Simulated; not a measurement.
# Calculated records

```cif
data_nb2bc
_symmetry_space_group_name_H-M 'P6_3/mmc'
_symmetry_Int_Tables_number 194
_cell_length_a 3.1506
_cell_length_b 3.1506
_cell_length_c 11.0661
_cell_angle_alpha 90.000
_cell_angle_beta 90.000
_cell_angle_gamma 120.000
_cell_volume 95.13
loop_
_atom_site_label
_atom_site_type_symbol
_atom_site_symmetry_multiplicity
_atom_site_Wyckoff_symbol
_atom_site_fract_x
_atom_site_fract_y
_atom_site_fract_z
_atom_site_occupancy
Nb1 Nb 4 f 0.66667 0.33333 0.61165 1
C1 C 2 a 0.00000 0.00000 0.50000 1
B1 B 2 d 0.33333 0.66667 0.75000 1
_calc_subject 'Nb2BC: relaxing a made-up structure'
_calc_method 'DFT, PBEsol, plane-wave PAW, files of the set soft_1, scalar-relativistic, no spin, cell and ions relaxed at zero pressure; PAW set soft_1 (and 1 further level or step)'
_calc_program 'unnamed code'
_calc_settings_of_one_run 'cutoff 420 eV, 10×10×2 k-mesh, Fermi-Dirac occupations, smearing width 0.05 eV, PAW set soft 1'
_calc_cost '2 runs, 29 s in all on 4 threads of Arm Neoverse V1, shared host (the runs of this entry)'
_calc_notes 'Bands cross the Fermi level, so it is a metal or semimetal at this level. The runs have no spin, and magnetism wasn’t tested.'
_calc_space_group_relaxed 'P6_3/mmc'
_calc_conventional_cell 'a = 3.151, b = 3.151, c = 11.066 Å; α = 90.0°, β = 90.0°, γ = 120.0°'
_calc_volume_per_atom '11.89 Å³ (guess 11.85)'
```

[Logs are printed without paths, hosts, clocks, repeated set-up lines and the standing remarks that a program may print on its own settings, such as how far it seeks lower states.]

[Hosts, paths, dates, database ids (printed as entryN), source tags and the programs' standing remarks are cut or masked in the printed files.]
